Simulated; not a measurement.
# The stack of honeycomb ZnO under 2H-WSSe, shifted by two thirds of the diagonal between two gates

Aim: screening and gap of the neutral stack of honeycomb ZnO under 2H-WSSe, shifted by two thirds of the diagonal between oppositely charged gates.

Program: an electronic-structure code. Level of theory: plane-wave DFT, PBE-D3(BJ), built-in PAW. Results are calculated unless marked as measured.

Most raw output is cut from this account.

## Step 1: Starting point

The cell holds 5 atoms: 1 O, 1 Zn, 1 Se, 1 W and 1 S. Cell: a = 3.270 Å, b = 3.270 Å, c = 44.205 Å, α = 90.0°, β = 90.0°, γ = 120.0°. Regions: layer 1: honeycomb ZnO, 2 atoms (1 O and 1 Zn); layer 2: 2H-WSSe, 3 atoms (1 Se, 1 W and 1 S). Vacuum lies along c.

## Step 2: Relaxation

The starting cell is a guess, so the in-plane lattice and the atoms are relaxed first, with the slab cut off from its images along the normal.

Contents of input.yaml:

```yaml
crystal:
  lattice:
    - [3.27, 0.0, 0.0]
    - [-1.635, 2.8319030704, 0.0]
    - [0.0, 0.0, 44.2048128069]
  atoms:
    - { symbol: O, position: [0.6666666667, 0.3333333333, 0.4252930576] }
    - { symbol: Zn, position: [0.3333333333, 0.6666666667, 0.4252930576] }
    - { symbol: Se, position: [0.0, 0.0, 0.4931589711] }
    - { symbol: W, position: [0.6666666667, 0.3333333333, 0.5363832223] }
    - { symbol: S, position: [0.0, 0.0, 0.5747069424] }
  periodic: [true, true, false]
kpoints:
  mp_grid: { grid: [12, 12, 1] }
hamiltonian:
  xc: pbe
  dispersion: d3bj
scf:
  occupations: { method: fermi_dirac, width: 0.05 }
  convergence: { dr2_threshold: 1.0e-09 }
relax:
  f_tol: 0.004
  max_steps: 90
  cell: {}
output:
  write_potential: true
  write_density: true
  volumetric_format: npy
```

Run with:

```sh
> dft run input.yaml --threads 4 --pin off --max-ram 12288MiB --backend cpu --events-out ev --progress --plain --runs-dir out
```

Elapsed: 69 s, on 4 threads of Arm Neoverse V1, shared host; peak memory 0.94 GiB; 4.4 min of CPU time.

Relaxation path:

```csv
step,energy less that of the first step (eV),largest force component (eV/Å),volume (Å³)
1,0.0000,2.7460,409.35
2,-0.5505,0.7408,406.39
3,-0.5643,0.1001,403.62
4,-0.5661,0.0807,403.50
5,-0.5711,0.0238,402.97
6,-0.5713,0.0159,403.03
7,-0.5713,0.0017,403.05
8*,-0.5698,0.0017,403.05
```

Relaxation steps marked * repeat the geometry before them on a plane-wave basis chosen anew for their cell, so energy and pressure can jump there.

Forces are held to the 6 operations that the run works with; a distortion that breaks them can't arise in this run.

```csv
cell as run,before,after,change
a (Å),3.270,3.245,-0.8 %
b (Å),3.270,3.245,-0.8 %
```

The atoms that moved most (Å, along periodic axes as changes of fractional coordinates times the final cell, across vacuum about the mean position):

```csv
atom,dx,dy,dz,length
S5,0.000,0.000,-0.240,0.240
Se3,0.000,0.000,0.122,0.122
Zn2,0.000,0.000,0.119,0.119
O1,0.000,0.000,0.081,0.081
W4,0.000,0.000,-0.081,0.081
```

The lattice constant a goes from 3.270 to 3.245 Å.

## Step 3: Gated layer, displacement field 0, start network

The slab is cut off from its images along the normal. Two sheets of opposite charge stand for the gates, so the stack stays neutral in a displacement field; barriers ahead of the sheets keep electrons from leaking to them. The uncharged case sets the zero.

The cell differs from the one that the last finished run ended in (c 44.205 → 42.884 Å).

Contents of input.yaml:

```yaml
crystal:
  lattice:
    - [3.2447210384, 0.0, 0.0]
    - [-1.6223605192, 2.8100108474, 0.0]
    - [0.0, 0.0, 42.8839503465]
  atoms:
    - { symbol: O, position: [0.6666666667, 0.3333333333, 0.426733075] }
    - { symbol: Zn, position: [0.3333333333, 0.6666666667, 0.4276191702] }
    - { symbol: Se, position: [0.0, 0.0, 0.4976461882] }
    - { symbol: W, position: [0.6666666667, 0.3333333333, 0.5374882473] }
    - { symbol: S, position: [0.0, 0.0, 0.573266925] }
  periodic: [true, true, false]
  symmetry: { detect: true }
kpoints:
  mp_grid: { grid: [54, 54, 1] }
  band_path:
    path: [[0, 0, 0], [0.5, 0, 0], [0.33333333, 0.33333333, 0], [0, 0, 0]]
    npoints: 16
hamiltonian:
  xc: pbe
  dispersion: d3bj
scf:
  occupations: { method: fermi_dirac, width: 0.05 }
  convergence: { dr2_threshold: 1.0e-10 }
output:
  forces: true
  eigenvalues: true
  dos: { projected: true, e_range: [-3, 3], de: 0.01 }
  write_potential: true
  write_density: true
  volumetric_format: npy
  elf: true
external_charges:
  - { charge: 0, barrier: 10, axis: 3, height: 28.084, sigma: 0.25 }
  - { charge: 0, barrier: 10, axis: 3, height: 14.8, sigma: 0.25 }
```

Run time: 2.8 min. Hardware: 4 threads; peak memory 2.6 GiB; 11 min of CPU time.

Numbers from this step:

| Property | Result |
| --- | --- |
| gap along the path | 1.668 eV |
| smallest direct gap along the path | 1.730 eV |
| gap, the smaller of path and mesh | 1.668 eV |
| potential beyond the upper barrier and gate, less the barrier, from the Fermi level | 4.876 eV |

Running mean over a fixed 2.5 Å (it still follows the layers) of the planar mean; beyond a gate it holds the 10 eV model barrier. The electron's electrostatic potential energy less the Fermi level by z:

```csv
z (Å),electron's electrostatic potential energy less the Fermi level (eV)
4,14.3
6,14.3
8,14.3
10,14.3
12,14.3
14,12.5
16,4.68
18,-4.24
20,-0.696
22,-9.22
24,-10.2
26,2.07
28,9.54
30,14.9
32,14.9
34,14.9
36,14.9
38,14.9
```

The density of states has structure finer than the step of the table below, so its rows give means over 0.2 eV, whole bins alone (the curve runs from -3 to 2.8 eV). Peaks (eV: height): -2.82: 7.02, -2.67: 7.69, -2.23: 6.42, -2.11: 7.85, -1.92: 6.65, 1.63: 6.23, 2.11: 6.11.

Density of states against energy, zero at the Fermi level of the run, which the smearing sets inside the gap; means over each step:

energy (eV), density of states (states/eV a cell) and a bar:
```
     -2.8       5.69 ##############################
     -2.6       4.89 ##########################
     -2.4       2.49 #############
     -2.2       4.72 #########################
     -2.0       5.09 ###########################
     -1.8       4.85 ##########################
     -1.6       4.12 ######################
     -1.4       2.85 ###############
     -1.2       2.02 ###########
     -1.0       1.57 ########
     -0.8       0.18 #
     -0.6       0.00 
     -0.4       0.00 
     -0.2       0.00 
      0.0       0.00 
      0.2       0.00 
      0.4       0.00 
      0.6       0.00 
      0.8       0.11 #
      1.0       2.03 ###########
      1.2       3.51 ##################
      1.4       2.48 #############
      1.6       3.89 ####################
      1.8       4.21 ######################
      2.0       4.60 ########################
      2.2       3.86 ####################
      2.4       2.15 ###########
      2.6       2.54 #############
```

Projected DOS per atom over height of the atomic layer and energy from the Fermi level. Layers: ZnO Se W S from below.

Values in states/eV, 22 rows by 4 columns, each cell a mean:
```
0.11 0.36 1.19 0.49
0.10 0.32 1.08 0.48
0.10 0.67 2.55 0.74
0.02 0.45 2.71 0.89
0.08 0.62 2.59 0.41
0.12 0.54 1.60 0.23
0.08 0.68 1.64 0.29
0.00 0.05 0.21 0.02
0.00 0.00 0.00 0.00
0.00 0.00 0.00 0.00
0.00 0.00 0.00 0.00
0.00 0.00 0.00 0.00
0.00 0.00 0.00 0.00
0.05 0.00 0.01 0.01
0.27 0.10 0.75 0.20
0.31 0.20 1.19 0.32
0.36 0.45 1.96 0.68
1.60 0.37 0.89 0.44
1.58 0.99 0.54 0.63
0.62 0.52 0.47 0.33
0.87 1.23 1.00 0.65
1.04 1.84 0.96 1.53
```
Columns: height of the atomic layer (Å) from 18.3 to 24.6 (not evenly spaced); rows upwards: energy from the Fermi level (eV) from -2.98 to 2.77.

Electronic bands along the path, in eV, zero at the Fermi level of the run, which the smearing sets inside the gap:

```csv
point,band 24,band 25,band 26,band 27,band 28,band 29,band 30,band 31
Γ,-2.18,-0.96,-0.85,-0.85,1.36,2.03,2.03,2.25
halfway,-2.53,-2.21,-1.79,-1.69,1.16,1.61,2.17,3.14
M,-2.82,-1.93,-1.92,-1.80,1.75,2.04,2.92,3.67
halfway,-3.46,-3.00,-1.81,-1.27,1.44,2.28,2.69,3.55
K,-4.16,-3.19,-1.70,-0.91,0.82,2.07,2.86,4.31
halfway,-2.62,-2.30,-2.09,-1.60,0.92,1.70,2.01,3.45
Γ,-2.18,-0.96,-0.85,-0.85,1.36,2.03,2.03,2.25
```

Valence density in the ca plane at fractional y = 0.333, with atoms of O and W within 0.2 Å of it. It is the smooth field of the valence electrons, not physical close to the nuclei.

Ten steps, logarithmic in the rise over the least value, from '0' (0.0 e/Å³) to '9' (6.8 e/Å³), each cell a mean:
```
00000000134553211123344676543321000000000000
00000000247985310112336899743210000000000000
00000000258996310012236999853210000000000000
00000000247885310112336898743211000000000000
00000000134553211123344566543321000000000000
00000000123432111234443333344432100000000000
00000000123332111244443333344432100000000000
00000000123332111234443343444432100000000000
```
Columns run along c (16.0 Å, from fractional 0.33 to 0.70 of the cell), rows up along a (3.2 Å). Atoms in or near the plane, at fractional coordinates: O at (0.43, 0.67), W at (0.54, 0.67).

ELF in the ca plane at fractional y = 0.333, with atoms of O and W within 0.2 Å of it. It is the smooth field of the valence electrons, not physical close to the nuclei.

Ten even steps from '0' (0.00) to '9' (0.83), each cell a mean:
```
00000000000000236776410135664356435654210000
00000000000001379989840001333676753321000000
00000000000002479759950001223751762210000000
00000000000001369989830012333576743321000000
00000000000000135665410145664345435664210000
00000000000000011222100378887432358888641000
00000000000000011111101488887543468899752000
00000000000000011221100378886422357887631000
```
Columns run along c (16.0 Å, from fractional 0.28 to 0.65 of the cell), rows up along a (3.2 Å). Atoms in or near the plane, at fractional coordinates: O at (0.43, 0.67), W at (0.54, 0.67).

Electrostatic potential energy in the ca plane at fractional y = 0.333, with atoms of O and W within 0.2 Å of it. With pseudopotentials it is smooth inside the atoms' cores, unlike the true potential.

Values in eV, 5 rows by 16 columns, each cell a mean:
```
  0   0 -17  -3  -1  -5 -18 -41 -12  -2   0   0   6  10  10  10
  0  -1 -44 -11  -1  -3 -28 -51 -20  -1   0   0   6  10  10  10
  0   0 -18  -4  -1  -4 -18 -42 -12  -2   0   0   6  10  10  10
  0  -2  -8  -4  -3 -12  -8  -9  -8  -6   0   0   6  10  10  10
  0  -2  -8  -4  -3 -13  -8  -9  -9  -6   0   0   6  10  10  10
```
Columns run along c (16.0 Å, from fractional 0.37 to 0.74 of the cell; values clipped at the 3rd and 97th percentile), rows up along a (3.2 Å). Atoms in or near the plane, at fractional coordinates: O at (0.43, 0.67), W at (0.54, 0.67).

The gap, the smaller of path and mesh, is 1.668 eV.

## Step 4: Gated layer, displacement field 0.543 V/nm

Changes to input.yaml since step 3:

```diff
@@ -27,3 +27,2 @@
   eigenvalues: true
-  dos: { projected: true, e_range: [-3, 3], de: 0.01 }
   write_potential: true
@@ -31,5 +30,6 @@
   volumetric_format: npy
-  elf: true
 external_charges:
   - { charge: 0, barrier: 10, axis: 3, height: 28.084, sigma: 0.25 }
+  - { charge: -0.002735, axis: 3, height: 29.584, sigma: 0.5 }
   - { charge: 0, barrier: 10, axis: 3, height: 14.8, sigma: 0.25 }
+  - { charge: 0.002735, axis: 3, height: 13.3, sigma: 0.5 }
```

Run time: 3 min. Hardware: 4 threads; peak memory 2.6 GiB; 12 min of CPU time.

Numbers from this step:

```
gap along the path                                                                  : 1.711 eV
smallest direct gap along the path                                                  : 1.731 eV
gap, the smaller of path and mesh                                                   : 1.711 eV
potential beyond the upper barrier and gate, less the barrier, from the Fermi level : 5.108 eV
```

The electronic bands at the labelled points (eV, zero at the Fermi level of the run, which the smearing sets inside the gap):

```csv
point,band 24,band 25,band 26,band 27,band 28,band 29,band 30,band 31
Γ,-2.17,-0.94,-0.88,-0.88,1.33,2.04,2.04,2.26
halfway,-2.52,-2.22,-1.82,-1.68,1.17,1.62,2.18,3.15
M,-2.85,-1.95,-1.91,-1.78,1.76,2.05,2.93,3.68
halfway,-3.47,-2.99,-1.84,-1.26,1.45,2.29,2.70,3.55
K,-4.14,-3.17,-1.73,-0.90,0.83,2.08,2.87,4.32
halfway,-2.64,-2.33,-2.09,-1.59,0.93,1.71,2.02,3.45
Γ,-2.17,-0.94,-0.88,-0.88,1.33,2.04,2.04,2.26
```

The gap, the smaller of path and mesh, is 1.711 eV.

## Step 5: Gated layer, displacement field 1.09 V/nm

Changes to input.yaml since step 4:

```diff
@@ -32,4 +32,4 @@
   - { charge: 0, barrier: 10, axis: 3, height: 28.084, sigma: 0.25 }
-  - { charge: -0.002735, axis: 3, height: 29.584, sigma: 0.5 }
+  - { charge: -0.005471, axis: 3, height: 29.584, sigma: 0.5 }
   - { charge: 0, barrier: 10, axis: 3, height: 14.8, sigma: 0.25 }
-  - { charge: 0.002735, axis: 3, height: 13.3, sigma: 0.5 }
+  - { charge: 0.005471, axis: 3, height: 13.3, sigma: 0.5 }
```

It took 2.9 min on 4 threads; peak memory 2.6 GiB; 12 min of CPU time.

Electronic bands along the path, in eV, zero at the Fermi level of the run, which the smearing sets inside the gap:

```csv
point,band 24,band 25,band 26,band 27,band 28,band 29,band 30,band 31
Γ,-2.16,-0.93,-0.92,-0.92,1.29,2.05,2.05,2.27
halfway,-2.51,-2.23,-1.85,-1.67,1.17,1.62,2.19,3.16
M,-2.88,-1.98,-1.91,-1.78,1.76,2.05,2.93,3.69
halfway,-3.48,-2.98,-1.88,-1.25,1.46,2.29,2.71,3.56
K,-4.13,-3.17,-1.77,-0.90,0.84,2.08,2.88,4.33
halfway,-2.67,-2.37,-2.10,-1.58,0.94,1.72,2.03,3.45
Γ,-2.16,-0.93,-0.92,-0.92,1.29,2.05,2.05,2.27
```

The gap, the smaller of path and mesh, is 1.731 eV.

## Step 6: Gated layer, displacement field 2.17 V/nm

Changes to input.yaml since step 5:

```diff
@@ -27,2 +27,3 @@
   eigenvalues: true
+  dos: { projected: true, e_range: [-3, 3], de: 0.01 }
   write_potential: true
@@ -30,6 +31,7 @@
   volumetric_format: npy
+  elf: true
 external_charges:
   - { charge: 0, barrier: 10, axis: 3, height: 28.084, sigma: 0.25 }
-  - { charge: -0.005471, axis: 3, height: 29.584, sigma: 0.5 }
+  - { charge: -0.010941, axis: 3, height: 29.584, sigma: 0.5 }
   - { charge: 0, barrier: 10, axis: 3, height: 14.8, sigma: 0.25 }
-  - { charge: 0.005471, axis: 3, height: 13.3, sigma: 0.5 }
+  - { charge: 0.010941, axis: 3, height: 13.3, sigma: 0.5 }
```

Wall time 3.3 min (4 threads); peak memory 2.6 GiB.

The density of states has structure finer than the step of the table below, so its rows give means over 0.2 eV, whole bins alone (the curve runs from -3 to 2.83 eV). Peaks (eV: height): -2.95: 10.5, -2.73: 7.06, -2.23: 9.38, -2.11: 8.13, 1.66: 8.84, 1.89: 5.83, 2.10: 7.44.

Table of density of states by energy, zero at the Fermi level of the run, which the smearing sets inside the gap; means over each step:

```csv
energy (eV),density of states (states/eV a cell)
-2.8,5.84
-2.6,4.18
-2.4,2.55
-2.2,6.42
-2.0,5.12
-1.8,2.79
-1.6,3.93
-1.4,2.95
-1.2,2.07
-1.0,1.53
-0.8,0.0889
-0.6,0
-0.4,0
-0.2,0
0.0,0
0.2,0
0.4,0
0.6,0
0.8,0.0781
1.0,1.92
1.2,3.54
1.4,2.60
1.6,3.50
1.8,4.07
2.0,4.88
2.2,4.34
2.4,2.16
2.6,2.57
```

The gap, the smaller of path and mesh, is 1.733 eV.

## Step 7: Gated layer, displacement field 4.34 V/nm

Changes to input.yaml since step 6:

```diff
@@ -34,4 +34,4 @@
   - { charge: 0, barrier: 10, axis: 3, height: 28.084, sigma: 0.25 }
-  - { charge: -0.010941, axis: 3, height: 29.584, sigma: 0.5 }
+  - { charge: -0.021882, axis: 3, height: 29.584, sigma: 0.5 }
   - { charge: 0, barrier: 10, axis: 3, height: 14.8, sigma: 0.25 }
-  - { charge: 0.010941, axis: 3, height: 13.3, sigma: 0.5 }
+  - { charge: 0.021882, axis: 3, height: 13.3, sigma: 0.5 }
```

It took 3 min on 4 threads; peak memory 2.6 GiB.

The gap, the smaller of path and mesh, is 1.735 eV.

## Step 8: The series together

This step: plane-wave DFT, PBE-D3(BJ), built-in PAW; response to a displacement field between two gates.

The potential behind each gate is read from every run and counted from the uncharged case.

Numbers from this step:

```
electrostatic distance between the gates : 8.792 Å
geometric distance between the gates     : 16.28 Å
```

Electron's potential behind the upper gate less behind the lower, less the value without field. Table of step of the electron's potential energy between the gates by displacement field D/eps0:

```csv
displacement field D/eps0 (V/nm),step of the electron's potential energy between the gates (eV)
0.00,0
0.54,0.477
1.09,0.955
2.17,1.91
4.34,3.82
```

The smaller of the gaps on the path and on the k-mesh, counted as 0 under 0.03 eV. The gap by displacement field D/eps0:

```csv
displacement field D/eps0 (V/nm),gap (eV)
0.00,1.67
0.54,1.71
1.09,1.73
2.17,1.73
4.34,1.74
```

By hand: 4.34 V/nm over the 16.28 Å between the sheets would give 7.07 V in vacuum; the run has 3.82 V, as over 8.79 Å.

## Step 9: The same run with other settings

This step: plane-wave DFT, PBE-D3(BJ), built-in PAW.

A run with a changed input: it repeats the earlier run at 0.543 V/nm with basis.ecutwfc to 300 eV and scf.n_extra_bands to 32.

input.yaml, the sections that differ from step 7:

```yaml
scf:
  occupations: { method: fermi_dirac, width: 0.05 }
  convergence: { dr2_threshold: 1.0e-10 }
  n_extra_bands: 32
output:
  forces: true
  eigenvalues: true
  write_potential: true
  write_density: true
  volumetric_format: npy
external_charges:
  - { charge: 0, barrier: 10, axis: 3, height: 28.084, sigma: 0.25 }
  - { charge: -0.002735, axis: 3, height: 29.584, sigma: 0.5 }
  - { charge: 0, barrier: 10, axis: 3, height: 14.8, sigma: 0.25 }
  - { charge: 0.002735, axis: 3, height: 13.3, sigma: 0.5 }
basis:
  ecutwfc: "300 eV"
# crystal, kpoints, hamiltonian: as in step 7
```

It took 3.4 min on 4 threads; peak memory 2.9 GiB.

```csv
quantity,this run,earlier run,difference
gap along the path (eV),1.732,1.711,0.020
smallest direct gap along the path (eV),1.732,1.731,9.9e-4
"potential beyond the upper barrier and gate, less the barrier, from the Fermi level (eV)",5.125,5.108,0.017
```

What moves beyond 0.01 in its unit (for the dipole 0.5 % and 5e-5 e·Å): gap along the path (+0.0205 eV) and potential beyond the upper barrier and gate, less the barrier, from the Fermi level (+0.017 eV).

The change shows in the results, which are not taken further.

## Step 10: A changed input: basis.ecutwfc = "450 eV" and basis.xc_grid = 1

Another changed input: it repeats the earlier run at 0.543 V/nm with basis.ecutwfc to 450 eV and basis.xc_grid to 1.

Changes to input.yaml since step 9:

```diff
@@ -24,3 +24,2 @@
   convergence: { dr2_threshold: 1.0e-10 }
-  n_extra_bands: 32
 output:
@@ -37,2 +36,3 @@
 basis:
-  ecutwfc: "300 eV"
+  ecutwfc: "450 eV"
+  xc_grid: 1
```

It took 3.3 min on 4 threads; peak memory 2.8 GiB; 13 min of CPU time.

Numbers from this step:

| Item | Value |
| --- | --- |
| gap along the path | 1.712 eV |
| smallest direct gap along the path | 1.731 eV |
| gap, the smaller of path and mesh | 1.712 eV |
| potential beyond the upper barrier and gate, less the barrier, from the Fermi level | 5.108 eV |

The electronic bands at the labelled points (eV, zero at the Fermi level of the run, which the smearing sets inside the gap):

```csv
point,band 24,band 25,band 26,band 27,band 28,band 29,band 30,band 31
Γ,-2.17,-0.94,-0.88,-0.88,1.33,2.04,2.04,2.26
halfway,-2.52,-2.22,-1.82,-1.68,1.17,1.62,2.18,3.15
M,-2.85,-1.95,-1.91,-1.78,1.76,2.05,2.93,3.68
halfway,-3.47,-2.99,-1.85,-1.26,1.45,2.29,2.70,3.55
K,-4.14,-3.17,-1.73,-0.90,0.83,2.08,2.87,4.32
halfway,-2.64,-2.33,-2.09,-1.59,0.93,1.71,2.02,3.45
Γ,-2.17,-0.94,-0.88,-0.88,1.33,2.04,2.04,2.26
```

```csv
quantity,this run,earlier run,difference
gap along the path (eV),1.712,1.711,5.7e-4
smallest direct gap along the path (eV),1.731,1.731,-4.0e-6
"potential beyond the upper barrier and gate, less the barrier, from the Fermi level (eV)",5.108,5.108,6.5e-4
```

Nothing in the table moves by 0.01 in its unit.

## Step 11: Results

| Property | Result |
| --- | --- |
| gap with uncharged gates | 1.67 eV |
| electrostatic distance between the gates | 8.79 Å |
| geometric distance between the gates | 16.3 Å |
| gap at 4.34 V/nm | 1.74 eV |

**Reading.** The gap goes from 1.67 to 1.74 eV at 4.3 V/nm. The layers screen the field: the voltage is that of a vacuum gap 7.5 Å narrower than the real distance. The gates are charged sheets behind model barriers, not atoms. Gaps are the smaller of those on the path and on the mesh; band edges between these points would make them smaller still. Spin-orbit coupling is left out, which matters for the bands of elements this heavy.

[Logs are printed without paths, hosts, clocks, repeated set-up lines and the standing remarks that a program may print on its own settings, such as how far it seeks lower states.]

[Hosts, paths, dates, database ids (printed as entryN), source tags and the programs' standing remarks are cut or masked in the printed files.]

[Maps of the electrostatic potential energy from the program leave out the sawtooth potential of an applied field or a dipole correction, so their vacuum need not be flat; planar profiles and work functions include it.]
